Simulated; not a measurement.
# Bands by layer and vacuum level of the (110) face of zinc-blende BN (10-atom slab), part 3 of 3

How far below the vacuum do the levels of the (110) face of zinc-blende BN (10-atom slab) lie, and where along the normal do they sit?

DFT, PBEsol, plane-wave PAW, scalar-relativistic; PAW set soft_1.

So far, gap on the k-mesh (eV): step 2 (relaxation) 2.12.

## 3. Bands by layer (continued)

Maxima picked by a test of local sharpness, so broad peaks and shoulders can be missing; peaks within 0.45 eV of a curve's cut are left out. Valence peaks, by row, the first 40 of 57 rows:

```csv
photon energy (eV),binding energy (eV),height (% of the maximum within 13 eV),main shell,its share (%)
21.2,8.739,60.84,N 2p,77.05
21.2,7.589,54.79,N 2p,78.53
21.2,6.339,66.44,N 2p,77.03
21.2,4.689,96.69,N 2p,77.51
21.2,3.739,87.16,N 2p,79.58
21.2,2.989,100,N 2p,81.27
21.2,0.5391,89.67,N 2p,94.54
60,19.59,9.814,N 2s,53.92
60,17.74,22.34,N 2s,60.3
60,17.29,22.98,N 2s,62.79
60,15.74,48.79,N 2s,72.44
60,14.94,51.24,N 2s,77.5
60,8.689,62.78,N 2p,78.46
60,7.589,57.04,N 2p,79.57
60,6.389,65.81,N 2p,82.68
60,4.689,92.23,N 2p,86.57
60,3.739,82.66,N 2p,89.22
60,2.989,95.62,N 2p,90.27
60,0.5391,100,N 2p,93.85
1254,19.59,93.03,N 2s,83.18
1254,17.74,216.3,N 2s,89.84
1254,17.29,227.9,N 2s,91.46
1254,15.74,529.3,N 2s,94.66
1254,14.94,565.1,N 2s,97.36
1254,9.339,82.53,N 2s,50.95
1254,8.739,100,N 2s,45.57
1254,7.589,92.44,N 2s,53.01
1254,6.589,82.93,N 2s,52.75
1254,4.989,79.55,N 2s,45.87
1254,3.789,52.69,N 2p,45.77
1254,2.989,59.85,N 2p,47.29
1254,0.5891,89.09,N 2s,64.97
1487,19.59,96.63,N 2s,83.7
1487,17.74,225.1,N 2s,90.22
1487,17.29,237.4,N 2s,91.79
1487,15.74,551.8,N 2s,94.87
1487,14.94,589.6,N 2s,97.49
1487,9.339,82.82,N 2s,53.03
1487,8.739,100,N 2s,47.61
1487,7.589,92.71,N 2s,55.24
```

The planar mean, electrostatic potential oscillates, so the rows of the table below give means over windows of 1.29 Å about each position, cut where the curve ends. Its maxima inside the range that stand out by 2 % of the span (Å: eV): 7.8: -7.60, 9.1: -4.04, 10.4: -4.04, 11.6: -7.60. Its minima: 7.3: -10.6, 8.3: -12.5, 9.8: -11.8, 11.1: -12.5, 12.1: -10.6.

From the valence-band maximum. Table of planar mean, electrostatic potential by z; means over each step:

```csv
z (Å),"planar mean, electrostatic potential (eV)"
0.65,6.55
1.94,6.55
3.23,6.55
4.52,6.54
5.80,5.85
7.10,-6.12
8.38,-9.41
9.68,-8.43
10.96,-9.25
12.25,-6.63
13.54,5.67
14.84,6.54
16.12,6.55
17.41,6.55
18.71,6.55
```

The intensity has structure finer than the step of the table below, so its rows give means over 1 eV, whole bins alone (the curve runs from -22.0 to 1.39 eV). Peaks (eV: height): N K -8.7: 53.9, -4.7: 85.2, -2.9: 94.0, -0.5: 99.8; N K, E along x -8.4: 73.0, -6.2: 74.6, -5.1: 97.1, -3.0: 89.4; N K, E along y -8.8: 71.3, -6.4: 59.3, -3.0: 96.1, -0.5: 128; N K, E along z -3.9: 83.2, -2.8: 108, -0.5: 154; B K -14.9: 90.4, -6.3: 62.4, -4.7: 99.0, -3.0: 91.2.

Shapes are the site's partial DOS without matrix elements, which overweights lines from ligand s bands. The intensity by emission energy less the core level's binding energy, zero at the valence-band maximum; means over each step; 7 of 8 lines; values in % of the unpolarised maximum:

```csv
emission energy less the core level's binding energy (eV),N K,"N K, E along x","N K, E along y","N K, E along z",B K,"B K, E along x","B K, E along y"
-21,0.0730,0.0708,0.0686,0.0795,0.263,0.270,0.243
-20,0.516,0.454,0.438,0.657,6.16,6.25,5.82
-19,1.35,1.31,1.25,1.50,15.9,18.1,16.2
-18,2.42,2.34,2.20,2.72,28.7,32.0,28.7
-17,2.57,2.82,2.74,2.16,34.5,44.1,37.5
-16,3.44,2.70,3.39,4.23,62.2,70.7,63.7
-15,2.67,2.07,2.16,3.79,74.9,98.4,74.9
-14,0.458,0.417,0.389,0.568,12.8,22.5,5.20
-13,0.275,0.312,0.278,0.235,0.562,0.742,0.493
-12,0.446,0.561,0.463,0.314,0.426,0.535,0.394
-11,3.62,6.43,3.83,0.581,3.55,6.34,2.95
-10,15.2,20.6,16.5,8.35,16.1,20.2,13.8
-9,46.3,47.7,58.0,33.4,46.8,44.3,40.6
-8,46.5,63.2,37.4,39.0,33.8,34.8,41.2
-7,46.0,52.4,43.3,42.2,45.4,44.6,50.0
-6,53.3,66.7,49.3,43.9,58.7,62.4,61.5
-5,77.5,92.1,69.0,71.4,90.9,97.3,86.2
-4,72.5,73.1,71.6,72.6,77.2,78.4,74.2
-3,80.9,72.4,84.4,86.1,77.6,72.1,72.4
-2,27.5,37.6,22.1,22.9,19.7,26.0,15.4
-1,51.5,15.9,63.9,74.9,14.1,13.4,12.7
0,45.2,6.19,53.1,76.3,8.22,5.54,6.71
```

Sums over each group's atoms; left-over states aren't shared out by site. Site centres, by row:

```csv
group,element,shell,occupied states,centre of occupied part (eV),centre up to the window's top (eV)
layer 1,N,2s,1.21,-13.53,-10.63
layer 1,N,2p,4.179,-3.951,-3.347
layer 1,B,2s,0.6607,-10.98,-7.401
layer 1,B,2p,1.869,-8.643,-2.719
layer 2,B,2s,0.6379,-11.39,-8.994
layer 2,B,2p,2.055,-8.944,-4.787
layer 2,N,2s,1.172,-15.24,-12.21
layer 2,N,2p,4.086,-5.735,-5.101
layer 3,B,2s,0.6563,-11.23,-9.204
layer 3,B,2p,2.056,-9.043,-3.812
layer 3,N,2s,1.194,-14.73,-11.2
layer 3,N,2p,4.089,-5.317,-4.723
inner group,B,2s,0.6379,-11.39,-8.994
inner group,B,2p,2.055,-8.944,-4.787
inner group,N,2s,1.172,-15.24,-12.21
inner group,N,2p,4.086,-5.735,-5.101
other layers,B,2s,0.6607,-10.98,-7.401
other layers,B,2p,1.869,-8.643,-2.719
other layers,N,2s,1.21,-13.53,-10.63
other layers,N,2p,4.179,-3.951,-3.347
```

Shapes are the site's partial DOS without matrix elements, which overweights lines from ligand s bands. Emission peaks, by row, the first 40 of 64 rows:

```csv
line,energy (eV),height (%)
N K,-9.389,41.05
N K,-8.689,53.99
N K,-7.589,48.38
N K,-6.339,57.87
N K,-4.689,85.66
N K,-3.789,78.21
N K,-2.939,95.03
N K,-0.5391,100
"N K, E along x",-8.439,72.98
"N K, E along x",-7.439,54.57
"N K, E along x",-6.189,75.11
"N K, E along x",-5.139,97.38
"N K, E along x",-4.689,97.04
"N K, E along x",-3.689,83.84
"N K, E along x",-3.039,90.22
"N K, E along x",-2.439,52.75
"N K, E along y",-8.789,71.73
"N K, E along y",-7.639,42.63
"N K, E along y",-6.989,44.98
"N K, E along y",-6.389,59.72
"N K, E along y",-4.639,79.63
"N K, E along y",-3.339,88.25
"N K, E along y",-2.989,96.81
"N K, E along y",-0.5391,128.5
"N K, E along z",-9.339,32.42
"N K, E along z",-8.889,38.37
"N K, E along z",-7.539,49.61
"N K, E along z",-6.539,50
"N K, E along z",-4.689,80.33
"N K, E along z",-3.889,83.86
"N K, E along z",-2.839,108.8
"N K, E along z",-0.4891,154.7
B K,-15.74,71.43
B K,-14.94,90.39
B K,-8.889,51.36
B K,-6.339,62.71
B K,-5.139,91.89
B K,-4.689,100
B K,-3.789,81.8
B K,-2.939,92.5
```

Table of broadened DOS, unweighted empty DOS by E, zero at the valence-band maximum; read off at these points:

```csv
E (eV),"broadened DOS, unweighted empty DOS (states/eV/cell)"
-0.96,0
-0.66,0
-0.46,0
-0.16,0
0.04,0
0.34,0
0.54,0
0.84,0
1.04,0
1.34,1.4e-4
1.54,0.00188
1.84,0.0260
2.04,0.0782
2.34,0.229
2.54,0.362
2.84,0.654
3.04,0.779
3.34,0.806
3.54,0.961
3.84,1.40
4.04,1.91
4.34,2.58
4.54,2.14
4.84,1.41
5.04,1.31
5.34,0.996
5.54,0.810
5.84,0.716
6.04,0.675
6.34,0.821
6.54,1.30
6.84,2.20
7.04,2.44
7.34,2.15
7.54,2.27
7.84,2.83
8.04,2.88
8.34,3.12
```

Recipe: projected DOS times atomic cross section and asymmetry factor (linear light, 0° from the polarisation), occupied states only, Fermi edge at 300 K, a Lorentzian width of 0.2 eV growing by 0 eV per eV of binding energy, and a resolution of 0.3 eV. Each atom is damped by exp[−depth/(λ cos θ)], θ = 0° from the normal, λ from the universal curve. Curves are cut 10 eV under the photon energy, above any shell that the free atom's threshold puts out of reach, or at the lower edge of the window: 11.2 eV at 21.2 eV, 22 eV at 60 eV, 22 eV at 1253.6 eV, 22 eV at 1486.7 eV and 22 eV at 5414.7 eV. Matrix elements of the solid and inelastic losses aren't modelled, nor non-dipole terms, which matter above 3 keV.

Share of each shell in the spectrum's area (%), by photon energy:

```csv
shell,21.2 eV,60 eV,1253.6 eV,1486.7 eV,5414.7 eV
N 2s,0.0,16.8,80.7,82.2,88.6
N 2p,80.8,70.3,7.8,6.5,1.5
B 2s,2.9,6.2,11.2,11.1,9.9
B 2p,16.4,6.7,0.3,0.2,0.1
```

Regions along c: top from 10.8 to 16.3 Å, middle from 8.7 to 10.8 Å. The top region's edge passes close to a layer, so the weights are only a guide.

States with weight above 0.08 nearest the zero at X of the zone, within the window kept, -6.9 to 3.3 eV (levels that the program groups as degenerate share a row):

```csv
E (eV),"weight, total","weight, top","weight, middle"
-5.57,1.00,0.06,0.88
-5.20,1.00,0.29,0.41
-4.94,1.00,0.25,0.50
-4.11,1.00,0.45,0.10
-3.79,1.00,0.30,0.39
-3.58,1.00,0.40,0.20
-1.07,1.00,0.49,0.03
-0.37,1.00,0.44,0.13
2.12,1.00,0.41,0.18
2.42,1.00,0.46,0.08
```

States with weight above 0.08 nearest the zero at Γ of the zone, within the window kept, -6.9 to 3.3 eV (levels that the program groups as degenerate share a row):

```csv
E (eV),"weight, total","weight, top","weight, middle"
-5.31,1.00,0.33,0.34
-4.75,1.00,0.38,0.24
-4.62,1.00,0.46,0.07
-3.80,1.00,0.33,0.34
-2.96,1.00,0.30,0.40
-2.91,1.00,0.28,0.45
-1.69,1.00,0.43,0.14
-0.86,1.00,0.26,0.47
-0.62,1.00,0.41,0.17
-0.14,1.00,0.39,0.21
```

States with weight above 0.08 nearest the zero at Y of the zone, within the window kept, -6.9 to 3.3 eV (levels that the program groups as degenerate share a row):

```csv
E (eV),"weight, total","weight, top","weight, middle"
-3.85,1.00,0.41,0.19
-3.64,1.00,0.50,0.01
-3.36,1.00,0.37,0.26
-2.96,1.00,0.26,0.48
-2.90,1.00,0.40,0.20
-2.75,1.00,0.38,0.24
-2.65,1.00,0.11,0.78
-2.54,1.00,0.21,0.57
-0.68,1.00,0.42,0.15
-0.42,1.00,0.46,0.08
```

States with weight above 0.08 nearest the zero at S of the zone, within the window kept, -6.9 to 3.3 eV (levels that the program groups as degenerate share a row):

```csv
E (eV),"weight, total","weight, top","weight, middle"
-6.47,1.00,0.28,0.44
-5.77,1.00,0.20,0.60
-5.60,1.00,0.30,0.40
-5.47,1.00,0.40,0.19
-4.00,1.00,0.30,0.40
-3.69,1.00,0.32,0.36
-3.37,1.00,0.40,0.20
-2.96,1.00,0.36,0.27
-0.59,1.00,0.45,0.10
0.00,1.00,0.43,0.14
```

The largest force component on a free atom is 0.017 eV/Å, so the atoms are at rest for these settings too.

## 4. Summary of results

```json
{
 "ionisation potential": "6.55 eV",
 "electron affinity (Kohn–Sham)": "4.44 eV"
}
```

The valence top of the (110) face of zinc-blende BN (10-atom slab) lies 6.55 eV below the vacuum and the lowest empty level 4.44 eV. The gap on the path is indirect, from S to X. These regions are too coarse for a count of the upper face's surface states. At 21.2 eV the valence spectrum has its highest listed peaks within 10.8 eV at 0.5 eV (N 2p), 3.0 eV (N 2p), 3.7 eV (N 2p), 4.7 eV (N 2p) and 6.3 eV (N 2p). At 1486.7 eV the valence spectrum has its highest listed peaks within 13 eV at 0.6 eV (N 2s), 6.6 eV (N 2s), 7.6 eV (N 2s), 8.7 eV (mixed, N 2s leading) and 9.3 eV (N 2s), and the deeper N 2s line at 14.9 eV is higher still. The shell named is the one with most of the intensity, cross sections included, not always the one with most states there. The slab's own atoms span 5.1 Å, so bulk bands appear as a few quantum-well levels, and states of the two faces can mix. The affinity uses the Kohn–Sham gap, which is too small, so the true affinity is lower and the true ionisation potential usually higher.

Measured cost of the runs behind these results (PBEsol, BN, 10 atoms, cutoff 420 eV), all on 4 threads of Intel Xeon at 2.50GHz (Skylake/Cascade Lake), shared host:

| run | k-mesh | wall time |
| --- | --- | --- |
| relaxation of atoms | 8×6×1 | 42 s |
| SCF, states at listed k-points and DOS | 10×8×1 | 30 s |

[Logs are printed without paths, hosts, clocks, repeated set-up lines and the standing remarks that a program may print on its own settings, such as how far it seeks lower states.]

[Hosts, paths, dates, database ids (printed as entryN), source tags and the programs' standing remarks are cut or masked in the printed files.]

[Maps of the electrostatic potential energy from the program leave out the sawtooth potential of an applied field or a dipole correction, so their vacuum need not be flat; work functions include it.]
